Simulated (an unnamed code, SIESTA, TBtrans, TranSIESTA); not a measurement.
# two Cu(100) faces with their outer planes 4.4 Å apart: electron transport, part 2 of 4

Which level of theory is enough for the transmission of two Cu(100) faces with their outer planes 4.4 Å apart? The current runs along the third cell vector; the first and last atoms are layers of the leads.

SIESTA 5.4.2, TranSIESTA 5.4.2, TBtrans 5.4.2 and the unnamed code; PBE, numerical atomic orbitals (DZP), PseudoDojo norm-conserving files converted to PSML; other levels are named step by step (the session's first sound run).

So far. Step 2 (One principal layer of the lead): SIESTA lists orbital radii in bohr. The longest on the lead's atoms, 6.29 bohr, is 3.33 Å, so two such orbitals overlap up to 6.66 Å; the nearest atoms of layers two apart are 9.28 Å apart. The projectors of the pseudopotentials let the Hamiltonian reach a little farther than the overlap. Step 3 (Self-consistent junction, 0 V, case PBE, DZP): The open region is not held to a fixed charge; it ends 0.0015 electron under neutrality, which is small.

In doubt: a PseudoDojo file used here is known to give poor structures and forces (steps 4, 6), which bears on pressures, cells, forces and phonons.

## 4. T(E) at 0 V, case PBE, DZP

This step: PBE, numerical atomic orbitals (DZP), PseudoDojo norm-conserving files converted to PSML; open system by non-equilibrium Green functions (TBtrans 5.4.2).

With the Hamiltonian fixed, the transmission follows on an energy grid along the real axis; no further self-consistency is needed.

TBT.fdf reads:

```
TS.Voltage 0 eV
%block TBT.k
  20 0 0 0.0
  0 20 0 0.0
  0 0 1 0.0
%endblock TBT.k
%block TBT.Contour.line
  from -1.02 eV to 1.02 eV
  delta 0.04 eV
  method mid-rule
%endblock TBT.Contour.line
TBT.T.Bulk true
TBT.DOS.Gf true
TBT.T.Eig 0
TBT.Elecs.Eta 0.0001 eV
%include DEV.fdf
```

The run is started by

```console
> OMP_NUM_THREADS=1 mpirun -n 4 tbtrans TBT.fdf > dzp.tbt0.out
```

Numbers of over 12 decimals in the logs are rounded to 6 here.

The program printed:

```text
[set-up: chosen lines alone; mixer, timer, moment and ruler lines and repeats of a warning are left out throughout]
                           *  WELCOME TO TBtrans  *
reinit: Reading from file TBT.fdf
reinit: System Label: DEV
tbt: Number of transport k-points = 202
tbt: Electronic temperature (reference)             =  300.0000 K
tbt: No applied bias
tbt:           >> Electrodes <<
tbt: >> Left
tbt:   Chemical shift                               =    0.000000 eV
tbt:   Electronic temperature                       =  300.000000 K
tbt:   Electrode self-energy imaginary Eta          =  0.1000E-03 eV
tbt: >> Right
tbt:   Chemical shift                               =    0.000000 eV
tbt:   Electronic temperature                       =  300.000000 K
tbt:   Electrode self-energy imaginary Eta          =  0.1000E-03 eV
ts:              >> TBtrans contour <<
 Left principal cell is perfect!
 Right principal cell is perfect!
Region (4): [A]-device
  [ 5 -- 8 ]
  [ 1 -- 4 ]
  [ 5 -- 6 ]
  [ 9 -- 12 ]
  [ 7 -- 8 ]
Region (3): [TRI] device region
tbt: Estimated file size of DEV.TBT.nc: 9.088 MB
[...]
Currents (ensure entire Fermi function window):
Left -> Right, V [V] / I [A]:  0.00000     V /  0.00000     A
Left -> Right, V [V] / P [W]:  0.00000     V /  0.00000     W
```

Hardware: 4 MPI ranks of Arm Neoverse V2, shared host.

This step gave:

```
transmission at the Fermi level : 0.1387
open channels of the lead       : 0.8922
conductance                     : 0.1387 G₀
conductance per area            : 1.62e14 S/m²
thermopower                     : -4.150 μV/K
```

One spin. Table of transmission by energy, zero at the Fermi level:

| energy (eV) | transmission |
| --- | --- |
| -1.000 | 0.0837 |
| -0.920 | 0.0859 |
| -0.880 | 0.0872 |
| -0.800 | 0.0898 |
| -0.720 | 0.0931 |
| -0.640 | 0.0969 |
| -0.600 | 0.0990 |
| -0.520 | 0.103 |
| -0.440 | 0.108 |
| -0.360 | 0.113 |
| -0.320 | 0.116 |
| -0.240 | 0.121 |
| -0.160 | 0.127 |
| -0.120 | 0.130 |
| -0.040 | 0.136 |
| 0.000 | 0.139 |
| 0.040 | 0.142 |
| 0.120 | 0.148 |
| 0.160 | 0.152 |
| 0.240 | 0.159 |
| 0.320 | 0.166 |
| 0.360 | 0.169 |
| 0.440 | 0.177 |
| 0.520 | 0.185 |
| 0.600 | 0.192 |
| 0.640 | 0.194 |
| 0.720 | 0.201 |
| 0.800 | 0.207 |
| 0.880 | 0.215 |
| 0.920 | 0.219 |
| 1.000 | 0.226 |

At the mean Fermi level; k in fractions of b1, b2. Transmission by k, the first 40 of 202 rows:

| k1 | k2 | weight | t |
| --- | --- | --- | --- |
| -0.45 | 0 | 0.005 | 0.04867 |
| -0.4 | 0 | 0.005 | 0.0716 |
| -0.35 | 0 | 0.005 | 0.1098 |
| -0.3 | 0 | 0.005 | 0.1675 |
| -0.25 | 0 | 0.005 | 0.2493 |
| -0.2 | 0 | 0.005 | 0.3595 |
| -0.15 | 0 | 0.005 | 0.5017 |
| -0.1 | 0 | 0.005 | 0.6677 |
| -0.05 | 0 | 0.005 | 0.8129 |
| 0 | 0 | 0.0025 | 0.8698 |
| 0.5 | 0 | 0.0025 | 2.79e-11 |
| -0.45 | 0.05 | 0.005 | 0.04291 |
| -0.4 | 0.05 | 0.005 | 0.06748 |
| -0.35 | 0.05 | 0.005 | 0.1047 |
| -0.3 | 0.05 | 0.005 | 0.1597 |
| -0.25 | 0.05 | 0.005 | 0.2369 |
| -0.2 | 0.05 | 0.005 | 0.3404 |
| -0.15 | 0.05 | 0.005 | 0.4729 |
| -0.1 | 0.05 | 0.005 | 0.6259 |
| -0.05 | 0.05 | 0.005 | 0.7595 |
| 0 | 0.05 | 0.005 | 0.8129 |
| 0.05 | 0.05 | 0.005 | 0.7595 |
| 0.1 | 0.05 | 0.005 | 0.6259 |
| 0.15 | 0.05 | 0.005 | 0.4729 |
| 0.2 | 0.05 | 0.005 | 0.3404 |
| 0.25 | 0.05 | 0.005 | 0.2369 |
| 0.3 | 0.05 | 0.005 | 0.1597 |
| 0.35 | 0.05 | 0.005 | 0.1047 |
| 0.4 | 0.05 | 0.005 | 0.06748 |
| 0.45 | 0.05 | 0.005 | 0.04291 |
| 0.5 | 0.05 | 0.005 | 1.84e-10 |
| -0.45 | 0.1 | 0.005 | 0.02985 |
| -0.4 | 0.1 | 0.005 | 0.05671 |
| -0.35 | 0.1 | 0.005 | 0.09093 |
| -0.3 | 0.1 | 0.005 | 0.1392 |
| -0.25 | 0.1 | 0.005 | 0.2048 |
| -0.2 | 0.1 | 0.005 | 0.2913 |
| -0.15 | 0.1 | 0.005 | 0.4001 |
| -0.1 | 0.1 | 0.005 | 0.5219 |
| -0.05 | 0.1 | 0.005 | 0.6259 |

Mulliken DOS an atom, one spin over height of the atomic layer and energy from the Fermi level.

Ten even steps from '_' (0.089 states/eV) to '@' (0.216 states/eV), each cell a mean:
```
__====__
__====__
__====__
__====__
..++++..
..++++..
..++++..
..++++..
..++++..
..++++..
..++++..
::++++::
::====::
::++++::
--****--
--****--
==****==
==****==
++####++
%%@@@@%%
##%%%%##
++####++
```
Columns: height of the atomic layer (Å) from 8.19 to 16.2 (not evenly spaced); rows upwards: energy from the Fermi level (eV) from -1 to 1.

One spin. Table of open channels of the lead by energy, zero at the Fermi level:

energy (eV), open channels of the lead and a bar from the least value:
```
   -1.000      0.772 
   -0.920      0.782 #
   -0.880      0.782 #
   -0.800      0.772 
   -0.720      0.792 ###
   -0.640      0.812 ######
   -0.600      0.832 #########
   -0.520      0.852 ############
   -0.440      0.862 ##############
   -0.360      0.882 #################
   -0.320      0.882 #################
   -0.240      0.882 ################
   -0.160      0.852 ############
   -0.120      0.892 ##################
   -0.040      0.912 #####################
    0.000      0.892 ##################
    0.040      0.892 ##################
    0.120      0.912 #####################
    0.160      0.912 #####################
    0.240      0.912 #####################
    0.320      0.952 ###########################
    0.360      0.952 ###########################
    0.440      0.952 ###########################
    0.520      0.952 ###########################
    0.600      0.972 ##############################
    0.640      0.942 #########################
    0.720      0.922 #######################
    0.800      0.902 ####################
    0.880      0.932 ########################
    0.920      0.952 ###########################
    1.000      0.952 ###########################
```

One spin; device region. Density of states, device against energy, zero at the Fermi level; read off at these points:

| energy (eV) | density of states, device (states/eV) |
| --- | --- |
| -1.000 | 0.700 |
| -0.920 | 0.695 |
| -0.840 | 0.929 |
| -0.800 | 0.862 |
| -0.720 | 0.728 |
| -0.600 | 0.646 |
| -0.520 | 0.631 |
| -0.440 | 0.609 |
| -0.320 | 0.596 |
| -0.240 | 0.591 |
| -0.160 | 0.506 |
| -0.120 | 0.583 |
| -0.040 | 0.545 |
| 0.000 | 0.546 |
| 0.040 | 0.522 |
| 0.160 | 0.528 |
| 0.240 | 0.527 |
| 0.320 | 0.535 |
| 0.440 | 0.535 |
| 0.520 | 0.530 |
| 0.600 | 0.528 |
| 0.640 | 0.566 |
| 0.720 | 0.473 |
| 0.800 | 0.458 |
| 0.920 | 0.473 |
| 1.000 | 0.480 |

The conductance is 0.139 G0. The thermopower is negative, since T(E) rises through the Fermi level. By hand: With G0 = 2e²/h = 77.48 µS, G = 0.139 × 77.48 µS = 10.7 µS, a resistance of 93.1 kΩ a cell. Mott's formula S = −(π²k²T/3e) d ln T/dE has the factor 7.33 µV/K × eV at 300 K; T(−0.05 eV) = 0.1348 and T(+0.05 eV) = 0.1426 give a slope of 0.566 per eV and S ≈ -4.15 µV/K, against -4.15 from the full integral. Per area that is a resistance of 0.00616 Ω µm², or 5.21 fΩ m² once the contact resistance of the lead's 0.8969 channels (thermal mean) is taken off.

## 5. The same cell by plane waves

This step: PBE, plane waves with PAW; transmission by layers (unnamed code).

Plane waves have no basis tied to the atoms, so this run checks the orbital bases from outside. It uses PAW potentials and a periodic cell whose end atoms stand for the leads. Level: PBE, plane waves with PAW; transmission by layers.

input.yaml reads:

```yaml
crystal:
  lattice:
    - [2.5738686835, 0.0, 0.0]
    - [0.0, 2.5738686835, 0.0]
    - [0.0, 0.0, 24.42]
  atoms:
    - { symbol: Cu, position: [0.0, 0.0, 0.0372645373] }
    - { symbol: Cu, position: [0.5, 0.5, 0.1117936118] }
    - { symbol: Cu, position: [0.0, 0.0, 0.1863226863] }
    - { symbol: Cu, position: [0.5, 0.5, 0.2608517609] }
    - { symbol: Cu, position: [0.0, 0.0, 0.3353808354] }
    - { symbol: Cu, position: [0.5, 0.5, 0.4099099099] }
    - { symbol: Cu, position: [0.0, 0.0, 0.5900900901] }
    - { symbol: Cu, position: [0.5, 0.5, 0.6646191646] }
    - { symbol: Cu, position: [0.0, 0.0, 0.7391482391] }
    - { symbol: Cu, position: [0.5, 0.5, 0.8136773137] }
    - { symbol: Cu, position: [0.0, 0.0, 0.8882063882] }
    - { symbol: Cu, position: [0.5, 0.5, 0.9627354627] }
kpoints:
  mp_grid: { grid: [10, 10, 1] }
hamiltonian:
  xc: pbe
scf:
  occupations: { method: fermi_dirac, width: 0.05 }
output:
  transmission: { leads: [[0, 2]], e_range: [-1.0, 1.0], de: 0.04, kmesh: [20, 20] }
  write_potential: true
  write_density: true
  volumetric_format: npy
```

The run is started by

```console
> dft run input.yaml --threads 4 --pin off --max-ram 7168MiB --backend cpu --events-out ev --progress --plain --runs-dir out
```

The program printed:

```text
Engine: dft, aarch64-unknown-linux-gnu
Pseudopotentials: kind: paw
Pseudopotential: Cu, paw, valence charge 19, recommended cutoff 420 eV (normal), Cu.paw
Functional definition: PBE
  parameter kappa = 0.804
  parameter beta = 0.066725
  exchange = pbe_x(kappa = kappa, mu = beta*pi^2/3)
  correlation = pbe_c(beta = beta)
Crystal: 12 atoms, lattice volume = 161.778 Å³
Basis set: ecut = 420 eV, 3181 PW (Γ)
Bands: 137, of which v1, the nominal top of the filled ones, is band 114 counted from 1 (113 counted from 0)
Symmetry: 16 space group operations
Space group: P4/nmm (ITA 129), of the structure as read, at distance tolerance 5.4e-5 Å
k-points: 21 of 100
Non-local potential: Cu, projectors of the file, l = 0: 3, l = 1: 2, l = 2: 3, l = 3: 1
PAW form: soft (Blöchl's): semilocal exchange-correlation on the pseudo side does not see the compensation charge
PAW one-centre angular grid: Cu, 590 points (default); XC on 64 Gauss nodes
Initial density: superposition of atomic densities (neutral atoms: chi_scale 0, normalization atom), corrected by the library's trained network
Initial wavefunctions: pseudopotential atomic-orbital guess
Functional: x = pbe(κ = 0.804, μ = 0.219515), c = pbe(β = 0.066725)
SCF iter   1: F=—  HF=-79500.856856 eV  |F-HF|=—  |Δ(HF+E_count)|=         —  Δρ=2.60e-3  dr2=9.89e-2  ethr=1.77e-3  ⟨swp⟩=5.0  Hψ=9255  notcnv=0  defer=129
preconditioner: auto → LDOS  [metal: Δε(μ)=0.017 eV  Ē_g=9.653 eV  σ=0.050 eV  W_gap=0.09  n_scr=74 (ndim 8)  ℏωp=33.5 eV  f_vac=0.092  D(μ)=4.62/eV (n_scr^D=16)  β→1.0]
SCF iter   2: F=—  HF=-79500.854702 eV  |F-HF|=—  |Δ(HF+E_count)|=   2.15e-3  Δρ=2.50e-3  dr2=1.11e-2  ethr=4.34e-5  ⟨swp⟩=2.1  Hψ=4209  notcnv=0  defer=267
SCF iter   3: F=—  HF=-79500.853343 eV  |F-HF|=—  |Δ(HF+E_count)|=   1.36e-3  Δρ=1.65e-3  dr2=2.64e-3  ethr=4.86e-6  ⟨swp⟩=2.0  Hψ=4214  notcnv=0  defer=267
SCF iter   4: F=—  HF=-79500.852884 eV  |F-HF|=—  |Δ(HF+E_count)|=   4.58e-4  Δρ=5.94e-4  dr2=5.56e-4  ethr=1.16e-6  ⟨swp⟩=2.0  Hψ=4795  notcnv=0  defer=267
SCF iter   5: F=—  HF=-79500.852811 eV  |F-HF|=—  |Δ(HF+E_count)|=   7.30e-5  Δρ=1.64e-4  dr2=6.96e-5  ethr=2.44e-7  ⟨swp⟩=2.0  Hψ=3758  notcnv=0  defer=267
SCF iter   6: F=—  HF=-79500.852828 eV  |F-HF|=—  |Δ(HF+E_count)|=   1.63e-5  Δρ=1.16e-4  dr2=1.32e-5  ethr=3.05e-8  ⟨swp⟩=2.0  Hψ=4055  notcnv=0  defer=267
SCF iter   7: F=—  HF=-79500.852826 eV  |F-HF|=—  |Δ(HF+E_count)|=   1.92e-6  Δρ=2.30e-5  dr2=8.10e-7  ethr=5.80e-9  ⟨swp⟩=2.0  Hψ=3957  notcnv=0  defer=267
SCF iter   8: F=—  HF=-79500.852826 eV  |F-HF|=—  |Δ(HF+E_count)|=   8.59e-8  Δρ=1.49e-5  dr2=3.22e-7  ethr=3.55e-10  ⟨swp⟩=2.0  Hψ=4002  notcnv=0  defer=267
SCF iter   9: F=-79500.852826 eV  HF=-79500.852826 eV  |F-HF|=4.69e-8  |Δ(HF+E_count)|=   6.59e-9  Δρ=4.98e-6  dr2=6.16e-8  ethr=4.39e-11  ⟨swp⟩=7.4  Hψ=10789  notcnv=0
SCF 1 converged in 9 iterations: F = -79500.852826 eV  dr2 = 6.16e-8
  greatest PAW one-centre occupation: 1.000 electrons in one spin orbital (limit 2), on the Cu atom at site 6 (counted from 0), in its partial waves of l = 0
transmission: 206 of 2046 steps passed
transmission: 411 of 2046 steps passed
[...]
transmission: 2046 of 2046 steps passed
SCF converged after 9 iterations
Free energy (F): -79500.852826 eV
Harris-Foulkes:  -79500.852826 eV  (|F-HF|=4.69e-8)
Internal energy: -79500.814386 eV  (E = F + TS)
E sigma→0 (E₀):  -79500.833606 eV
Entropy (-TS):   -0.038439 eV (-3.203 meV/atom)
Fermi energy:    14.110038 eV
--- Per-component energies (eV) ---
  E_band       = -4879.555278
  E_kinetic    = 3594.517550
  E_local      = -82898.362100  (includes V_loc(G=0)·N_el)
  E_nonlocal   = 4688.380322
  E_hartree    = 38278.366453
  E_xc         = -1069.487187
  E_vxc        = -1379.713812  (∫ρ·V_xc dr)
  E_paw        = -19964.745458  (= ΣΔE_a)
  E_vpaw       = -5441.144096  (= ΣTr[D̂ρ^β])
  E_aug_tail   = 0.003026  (compensation charges beyond the density's cutoff)
  E_ewald      = -22129.486992
  E_smearing   = -0.038439  (= −TS)
  E_closure    = 0.000000  (closes the sum)
  Σ components = -79500.852826   (vs F -79500.852826, Δ=0.00e0)
--- Band table (eV; the first three rows and the last of 21) ---
  k-point 0: bands = [... 110 lower, 12.5938, 12.6793, 12.6793, 12.6922, 12.6922, 12.7175, 12.7175, 13.4748, ... 19 higher]
  k-point 1: bands = [... 110 lower, 12.6200, 12.6201, 12.6506, 12.6529, 12.7085, 12.7147, 12.9208, 14.0106, ... 19 higher]
  k-point 2: bands = [... 110 lower, 12.5900, 12.6196, 12.6262, 12.6856, 12.6875, 13.1787, 13.6674, 14.9364, ... 19 higher]
  k-point 20: bands = [... 110 lower, 16.2751, 16.2751, 16.9384, 16.9384, 17.7748, 17.7748, 18.6546, 18.6546, ... 19 higher]
--- Transmission ---
  basis      : 61 plane waves across, 31 finite elements along
  points     : 66, standing for a mesh of 20 x 20
  energies   : 51 from -1.000000 to 1.000000 eV about the Fermi level, 0.040000 eV apart; the leads are filled to 0.000000 eV, and channels, transmission and decay are at 0.000000 eV
  crystal 0  : Cu2, at the sites [0, 2], period 3.6400 Å, over 21.84 Å; its Hamiltonian steps by up to 13.8 meV
    offset         : up to 0.0000 Å between an atom of the period and one for which it stands
    channels       : 8.925000e-1 a spin
    conductance    : none, the energies end too early or step too widely for 300 K: set another output.transmission.e_range or a lower de, or, where they end at an eighth of basis.ecutwfc, a higher one
    slowest decay  : 0.1397 /Å at (0.4500, 0.4000)
  junction   : crystal 0 to crystal 0, 0.70 to 21.48 Å
    transmission   : 1.156835e-1 a spin
    conductance    : none, the energies end too early or step too widely for 300 K: set another output.transmission.e_range or a lower de, or, where they end at an eighth of basis.ecutwfc, a higher one
```

Wall time 52 s (4 threads); peak memory 0.85 GiB.

This step gave:

```
free energy                     : -79500.8528 eV
transmission at the Fermi level : 0.1157
```

One spin. The transmission by energy, zero at the Fermi level:

energy (eV), transmission and a bar from the least value:
```
   -1.000      0.072 
   -0.920      0.073 
   -0.800      0.077 #
   -0.720      0.078 ##
   -0.600      0.083 ###
   -0.520      0.086 ###
   -0.440      0.090 ####
   -0.320      0.096 ######
   -0.240      0.101 #######
   -0.160      0.105 ########
   -0.040      0.113 ##########
    0.000      0.116 ###########
    0.040      0.118 ###########
    0.160      0.127 #############
    0.240      0.133 ###############
    0.320      0.140 ################
    0.440      0.149 ###################
    0.520      0.156 ####################
    0.600      0.162 ######################
    0.720      0.172 ########################
    0.800      0.179 ##########################
    0.920      0.190 ############################
    1.000      0.197 ##############################
```

One spin. Table of open channels of the lead by energy, zero at the Fermi level:

| energy (eV) | open channels of the lead |
| --- | --- |
| -1.000 | 0.772 |
| -0.920 | 0.782 |
| -0.800 | 0.792 |
| -0.720 | 0.792 |
| -0.600 | 0.823 |
| -0.520 | 0.863 |
| -0.440 | 0.863 |
| -0.320 | 0.882 |
| -0.240 | 0.873 |
| -0.160 | 0.892 |
| -0.040 | 0.912 |
| 0.000 | 0.892 |
| 0.040 | 0.892 |
| 0.160 | 0.912 |
| 0.240 | 0.912 |
| 0.320 | 0.953 |
| 0.440 | 0.953 |
| 0.520 | 0.973 |
| 0.600 | 0.943 |
| 0.720 | 0.943 |
| 0.800 | 0.902 |
| 0.920 | 0.953 |
| 1.000 | 0.953 |

The transmission at the Fermi level is 0.116.

The transmission at the Fermi level comes to 0.116.

## 6. Self-consistent junction, 0 V, case basis SZ

This step: PBE, numerical atomic orbitals (SZ), PseudoDojo norm-conserving files converted to PSML; open system by non-equilibrium Green functions (TranSIESTA 5.4.2).

Changed here: basis SZ. A smaller basis is cheaper as a rule and a larger one more complete; the conductance shows what that is worth. The electrode was run again at this level first.

DEV.fdf reads:

```
SystemLabel DEV
NumberOfAtoms 12
NumberOfSpecies 1
%block ChemicalSpeciesLabel
  1 29 Cu
%endblock ChemicalSpeciesLabel
LatticeConstant 1.0 Ang
%block LatticeVectors
  2.573869 0.000000 0.000000
  0.000000 2.573869 0.000000
  0.000000 0.000000 24.420000
%endblock LatticeVectors
AtomicCoordinatesFormat Ang
%block AtomicCoordinatesAndAtomicSpecies
  0.000000 0.000000 0.910000 1
  1.286934 1.286934 2.730000 1
  0.000000 0.000000 4.550000 1
  1.286934 1.286934 6.370000 1
  0.000000 0.000000 8.190000 1
  1.286934 1.286934 10.010000 1
  0.000000 0.000000 14.410000 1
  1.286934 1.286934 16.230000 1
  0.000000 0.000000 18.050000 1
  1.286934 1.286934 19.870000 1
  0.000000 0.000000 21.690000 1
  1.286934 1.286934 23.510000 1
%endblock AtomicCoordinatesAndAtomicSpecies
XC.Functional GGA
XC.Authors PBE
PAO.BasisSize SZ
PAO.EnergyShift 0.01 Ry
PAO.SplitNorm 0.15
Mesh.Cutoff 300 Ry
ElectronicTemperature 300 K
Spin non-polarized
MaxSCFIterations 200
SCF.MustConverge true
SCF.DM.Tolerance 0.002
SCF.H.Tolerance 0.03 eV
TS.SCF.DM.Tolerance 0.0001
TS.SCF.H.Tolerance 2.205e-04 Ry
SCF.Mixer.Method Pulay
SCF.Mixer.Weight 0.05
SCF.Mixer.History 10
WriteMullikenPop 1
%block kgrid.MonkhorstPack
  10 0 0 0.0
  0 10 0 0.0
  0 0 2 0.0
%endblock kgrid.MonkhorstPack
%block TS.Elecs
  Left
  Right
%endblock TS.Elecs
%block TS.Elec.Left
  HS ELEC.TSHS
  DM-init bulk
  chemical-potential Left
  semi-inf-direction -A3
  electrode-position 1
  bulk true
  Eta 0.0001 eV
  Out-of-core true
  tbt.Out-of-core false
%endblock TS.Elec.Left
%block TS.Elec.Right
  HS ELEC.TSHS
  DM-init bulk
  chemical-potential Right
  semi-inf-direction +A3
  electrode-position end -1
  bulk true
  Eta 0.0001 eV
  Out-of-core true
  tbt.Out-of-core false
%endblock TS.Elec.Right
%block TS.ChemPots
  Left
  Right
%endblock TS.ChemPots
%block TS.ChemPot.Left
  mu V/2
  contour.eq
    begin
      C-Left
      T-Left
    end
%endblock TS.ChemPot.Left
%block TS.Contour.C-Left
  part circle
  from -130.0 eV + V/2 to -10 kT + V/2
  points 40
  method g-legendre
%endblock TS.Contour.C-Left
%block TS.Contour.T-Left
  part tail
  from prev to inf
  points 10
  method g-fermi
%endblock TS.Contour.T-Left
%block TS.ChemPot.Right
  mu -V/2
  contour.eq
    begin
      C-Right
      T-Right
    end
%endblock TS.ChemPot.Right
%block TS.Contour.C-Right
  part circle
  from -130.0 eV - V/2 to -10 kT - V/2
  points 40
  method g-legendre
%endblock TS.Contour.C-Right
%block TS.Contour.T-Right
  part tail
  from prev to inf
  points 10
  method g-fermi
%endblock TS.Contour.T-Right
TS.Elecs.Neglect.Principal true
TS.Contours.Eq.Pole 2.5 eV
%block TS.Contours.nEq
  neq
%endblock TS.Contours.nEq
%block TS.Contour.nEq.neq
  part line
  from -|V|/2 - 5 kT to |V|/2 + 5 kT
  delta 0.02 eV
  method mid-rule
%endblock TS.Contour.nEq.neq
Diag.ParallelOverK true
SaveElectrostaticPotential true
DM.UseSaveDM true
SolutionMethod transiesta
TS.Voltage 0 eV
TS.SCF.dQ.Converge false
TS.Contours.nEq.Eta 0.005 eV
```

The run is started by

```console
> OMP_NUM_THREADS=1 mpirun -n 4 siesta DEV.fdf > sz.scf0.out
```

The program printed:

```text
[...]
initatomlists: Number of atoms, orbitals, and projectors:     12   120   216
siesta: k-grid: Number of k-points = 116
ts: Voltage                                         =    0.0000 Volts
Attempting to read DM, EDM from TSDE file... Failed...
Attempting to read DM from file... Failed...
InitMesh: MESH = 30 x 30 x 256 = 230400
[...]
iscf     Eharris(eV)        E_KS(eV)     FreeEng(eV)     dDmax    Ef(eV) dHmax(eV)
[...]
ts-scf:    6   -73875.699977   -73875.695323   -73875.695323  0.002551  4.711342  0.158619
[...]
ts-scf:    8   -73875.692351   -73875.692402   -73875.692402  0.000057  4.711342  0.007786
ts-q:    75.933    75.972     0.053    75.972     0.053  0.119E-01
ts-scf:    9   -73875.693592   -73875.692977   -73875.692977  0.000098  4.711342  0.001922
[...]
SCF Convergence by DM+H criterion
max |DM_out - DM_in|         :     0.0000981832
max |H_out - H_in|      (eV) :     0.0019224347
     Q(TS) - Q(dev)          :     0.0118679869
SCF cycle converged after 9 iterations
Total charge                  [Q]  :    228.01187
Excess charge                [dQ]  :  1.18680E-02
siesta:         Total =  -61835.446744
siesta:         Fermi =       4.711342
Job completed
```

The open region is not held to a fixed charge; it ends 0.012 electron over neutrality, which is small.

(Part 2 of 4 ends here.)

[Logs are printed without paths, hosts, clocks, repeated set-up lines and the standing remarks that a program may print on its own settings, such as how far it seeks lower states.]

[Hosts, paths, dates, database ids (printed as entryN), source tags and the programs' standing remarks are cut or masked in the printed files.]

[The hand estimate by Mott's formula is printed only where it lies within 25 % of the full integral.]
